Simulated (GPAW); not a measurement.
# How all numerical settings together moves the magnetism of 1 ML Fe on Pt(001), 1 substrate layers, part 2 of 2

Wanted: the cheapest choice of all numerical settings together that holds the magnetic results of 1 ML Fe on Pt(001), 1 substrate layers.

GPAW 26.7.0; revPBE; plane waves with GPAW's PAW setups, scalar-relativistic.

So far, largest spin moment in the augmentation sphere (μB): step 2 (rung 1 (280 eV, mesh 4×4×1), start ferro +) 3.02; step 3 (rung 1 (280 eV, mesh 4×2×1), start antiferro q=(0,1/2,0) +-) 2.99; step 4 (rung 2 (380 eV, mesh 6×6×1), start ferro +) 3.10; step 5 (rung 2 (380 eV, mesh 6×3×1), start antiferro q=(0,1/2,0) +-) 3.06; step 6 (rung 3 (500 eV, mesh 8×8×1), start ferro +) 3.09.

### 7. Rung 3 (500 eV, mesh 8×4×1), start antiferro q=(0,1/2,0) +-

The input, order2.py:

```python
import json
import numpy as np
from ase import Atoms
from ase.parallel import paropen, parprint
from gpaw import GPAW

atoms = Atoms(['Pt', 'Pt', 'Fe', 'Fe'],
    cell=[[2.773131, 0.0, 0.0],
         [0.0, 5.546262, 0.0],
         [0.0, 0.0, 15.777409]],
    scaled_positions=[[0.0, 0.0, 0.443672],
         [0.0, 0.5, 0.443672],
         [0.5, 0.25, 0.556328],
         [0.5, 0.75, 0.556328]],
    pbc=True,
    magmoms=[0.0, 0.0, 2.8, -2.8])
atoms.calc = GPAW(mode={'name': 'pw', 'ecut': 500},
    xc='revPBE',
    kpts={'size': (8, 4, 1), 'gamma': True},
    occupations={'name': 'fermi-dirac', 'width': 0.1},
    convergence={'density': 1e-05, 'energy': 1e-05},
    maxiter=200,
    eigensolver='davidson',
    symmetry={'tolerance': 1e-4},
    txt='order2.txt')
e = atoms.get_potential_energy(force_consistent=True)
res = {'free_energy': e, 'energy_sigma0': atoms.get_potential_energy(), 'fermi_energy': atoms.calc.get_fermi_level()}
res['moments'] = atoms.get_magnetic_moments().tolist()
res['total'] = atoms.get_magnetic_moment()
parprint('site moments (muB):', np.round(res['moments'], 3))
parprint(f"total moment: {res['total']:.3f} muB")
parprint(f'free energy: {e:.6f} eV')
atoms.calc.write('order2.gpw')
with paropen('results.json', 'w') as f:
    json.dump(res, f)
```

Started as:

```sh
$ OMP_NUM_THREADS=1 mpirun -n 2 gpaw python order2.py > order2.log
```

Numbers of over 12 decimals in the logs are rounded to 6 here.

Log:

```text
site moments (muB): [-0.    -0.     3.039 -3.039]
total moment: -0.000 muB
free energy: -26.240746 eV

--- order2.txt ---
Input parameters:
  mode=PW(ecut=500),
  convergence={'density': 1e-05, 'energy': 1e-05},
  eigensolver=Davidson(niter=2),
  kpts=MonkhorstPack(size=(8, 4, 1), gamma=True),
  maxiter=200,
  occupations=Occupations(name='fermi-dirac', width=0.1),
  symmetry=Symmetry(tolerance=0.0001),
[...]
|         19 |        -2.378 |     1.000 |        -2.378 |     1.000 |
|         20 |        -2.077 |     1.000 |        -2.077 |     1.000 |
[...]
|         29 |         0.438 |     0.000 |         0.438 |     0.000 |
|         30 |         0.726 |     0.000 |         0.726 |     0.000 |
|         31 |         2.757 |     0.000 |         2.757 |     0.000 |
|         32 |         3.266 |     0.000 |         3.266 |     0.000 |

No gap
No difference between direct/indirect transitions

[key lines of the parts left out:]
Free energy:     -26.240746
Converged in 26 steps
dipole moment: (-18.909739, -18.909765, 0.095987)  # |e|*Ang
Fermi level: -0.946
```

Wall time 77 s (2 MPI ranks of Arm Neoverse V2, shared host); peak memory 0.62 GiB; 2.6 min of CPU time.

Read from the output:

- magnetization: 0 μB
- final state: antiferromagnetic
- largest moment: 3.039 μB

This start lies +75.5 meV a seeded atom from the first, a change of -10.8 meV since rung 2; its largest moment is 3.04 μB.

### 8. Rung 4 (700 eV, mesh 12×12×1), start ferro +

The input, order1.py:

```python
import json
import numpy as np
from ase import Atoms
from ase.parallel import paropen, parprint
from gpaw import GPAW

atoms = Atoms(['Pt', 'Fe'],
    cell=[[2.773131, 0.0, 0.0],
         [0.0, 2.773131, 0.0],
         [0.0, 0.0, 15.777409]],
    scaled_positions=[[0.0, 0.0, 0.443672],
         [0.5, 0.5, 0.556328]],
    pbc=True,
    magmoms=[0.0, 2.8])
atoms.calc = GPAW(mode={'name': 'pw', 'ecut': 700},
    xc='revPBE',
    kpts={'size': (12, 12, 1), 'gamma': True},
    occupations={'name': 'fermi-dirac', 'width': 0.05},
    convergence={'density': 1e-05, 'energy': 1e-05},
    maxiter=200,
    eigensolver='davidson',
    symmetry={'tolerance': 1e-4},
    txt='order1.txt')
e = atoms.get_potential_energy(force_consistent=True)
res = {'free_energy': e, 'energy_sigma0': atoms.get_potential_energy(), 'fermi_energy': atoms.calc.get_fermi_level()}
res['moments'] = atoms.get_magnetic_moments().tolist()
res['total'] = atoms.get_magnetic_moment()
parprint('site moments (muB):', np.round(res['moments'], 3))
parprint(f"total moment: {res['total']:.3f} muB")
parprint(f'free energy: {e:.6f} eV')
atoms.calc.write('order1.gpw')
with paropen('results.json', 'w') as f:
    json.dump(res, f)
```

Started as:

```sh
$ OMP_NUM_THREADS=1 mpirun -n 2 gpaw python order1.py > order1.log
```

Log:

```text
site moments (muB): [0.337 3.081]
total moment: 3.545 muB
free energy: -13.195103 eV

--- order1.txt ---
Input parameters:
  mode=PW(ecut=700),
  convergence={'density': 1e-05, 'energy': 1e-05},
  eigensolver=Davidson(niter=2),
  kpts=MonkhorstPack(size=(12, 12, 1), gamma=True),
  maxiter=200,
  occupations=Occupations(name='fermi-dirac', width=0.05),
  symmetry=Symmetry(tolerance=0.0001),
  xc=XC(name='revPBE')

[...]
|          7 |        -3.795 |     1.000 |        -2.474 |     1.000 |
|          8 |        -3.795 |     1.000 |        -2.114 |     1.000 |
[...]
|         17 |         3.660 |     0.000 |         3.762 |     0.000 |
|         18 |         5.531 |     0.000 |         5.602 |     0.000 |
|         19 |         6.575 |     0.000 |         6.727 |     0.000 |
|         20 |         9.606 |     0.000 |         9.708 |     0.000 |

No gap
No difference between direct/indirect transitions

[key lines of the parts left out:]
Free energy:     -13.195103
Converged in 21 steps
dipole moment: (-9.450784, -9.450784, 0.044465)  # |e|*Ang
Fermi level: -1.030
```

The job ended after 63 s (2 MPI ranks; peak memory 0.54 GiB; 2.1 min of CPU time).

This step gave:

```yaml
magnetization: 3.545 μB
final_state: ferromagnetic
largest_moment: 3.081 μB
```

The largest moment moves by -0.01 μB from rung 3, at 3.6 times its CPU time.

### 9. Rung 4 (700 eV, mesh 12×6×1), start antiferro q=(0,1/2,0) +-

order2.py is the script of step 7 with these lines changed:

```diff
@@ -16,6 +16,6 @@
     magmoms=[0.0, 0.0, 2.8, -2.8])
-atoms.calc = GPAW(mode={'name': 'pw', 'ecut': 500},
+atoms.calc = GPAW(mode={'name': 'pw', 'ecut': 700},
     xc='revPBE',
-    kpts={'size': (8, 4, 1), 'gamma': True},
-    occupations={'name': 'fermi-dirac', 'width': 0.1},
+    kpts={'size': (12, 6, 1), 'gamma': True},
+    occupations={'name': 'fermi-dirac', 'width': 0.05},
     convergence={'density': 1e-05, 'energy': 1e-05},
```

Started as:

```sh
$ OMP_NUM_THREADS=1 mpirun -n 2 gpaw python order2.py > order2.log
```

Log:

```text
site moments (muB): [-0.   -0.    3.05 -3.05]
total moment: 0.000 muB
free energy: -26.212713 eV

--- order2.txt ---
Input parameters:
  mode=PW(ecut=700),
  convergence={'density': 1e-05, 'energy': 1e-05},
  eigensolver=Davidson(niter=2),
  kpts=MonkhorstPack(size=(12, 6, 1), gamma=True),
  maxiter=200,
  occupations=Occupations(name='fermi-dirac', width=0.05),
  symmetry=Symmetry(tolerance=0.0001),
[...]
|         19 |        -2.392 |     1.000 |        -2.392 |     1.000 |
|         20 |        -2.095 |     1.000 |        -2.095 |     1.000 |
[...]
|         29 |         0.433 |     0.000 |         0.433 |     0.000 |
|         30 |         0.714 |     0.000 |         0.714 |     0.000 |
|         31 |         2.756 |     0.000 |         2.756 |     0.000 |
|         32 |         3.231 |     0.000 |         3.231 |     0.000 |

No gap
No difference between direct/indirect transitions

[key lines of the parts left out:]
Free energy:     -26.212713
Converged in 27 steps
dipole moment: (-18.917891, -18.917921, 0.092715)  # |e|*Ang
Fermi level: -0.940
```

It took 4.7 min on 2 MPI ranks; peak memory 1 GiB; 9.4 min of CPU time.

This step gave:

* magnetization: 0 μB
* final state: antiferromagnetic
* largest moment: 3.050 μB

This start lies +88.7 meV a seeded atom from the first, a change of +13.2 meV since rung 3; its largest moment is 3.05 μB.

### 10. The rungs together

Ladder, by row:

| rung | cutoff (eV) | mesh | smearing (eV) | state from the first start | state from the second start | second less first (meV a seeded atom) | moment, first (μB) | moment, second (μB) | CPU time (s) |
| --- | --- | --- | --- | --- | --- | --- | --- | --- | --- |
| 1 | 280 | 4x4x1 | 0.2 | ferromagnetic | antiferromagnetic | 60.46 | 3.024 | 2.985 | 53.31 |
| 2 | 380 | 6x6x1 | 0.15 | ferromagnetic | antiferromagnetic | 86.3 | 3.098 | 3.055 | 82.94 |
| 3 | 500 | 8x8x1 | 0.1 | ferromagnetic | antiferromagnetic | 75.52 | 3.091 | 3.039 | 189.1 |
| 4 | 700 | 12x12x1 | 0.05 | ferromagnetic | antiferromagnetic | 88.75 | 3.081 | 3.05 | 689 |

### 11. Outcome

- range of the moment in the table, first start: 3.02 to 3.10 μB
- range of CPU time: 53 s to 11 min
- range of the energy difference: 60.5 to 88.7 meV a seeded atom

What this shows: Only the last rung can serve as the reference, and the rung before it is still 13 meV away, so convergence is not shown. The first start ends lower on every rung of the table; whether functional and cell give the true order is another question.

[Logs and program files are shortened in this print: banners, set-up blocks, solver, clock and traceback lines can be left out without a mark of their own.]

[Logs are printed without paths, hosts, clocks, repeated set-up lines and the standing remarks that a program may print on its own settings, such as how far it seeks lower states.]

[Hosts, paths, dates, database ids (printed as entryN), source tags and the programs' standing remarks are cut or masked in the printed files.]

[Where a cell is said to come from a database of computed structures, the database is the Materials Project.]
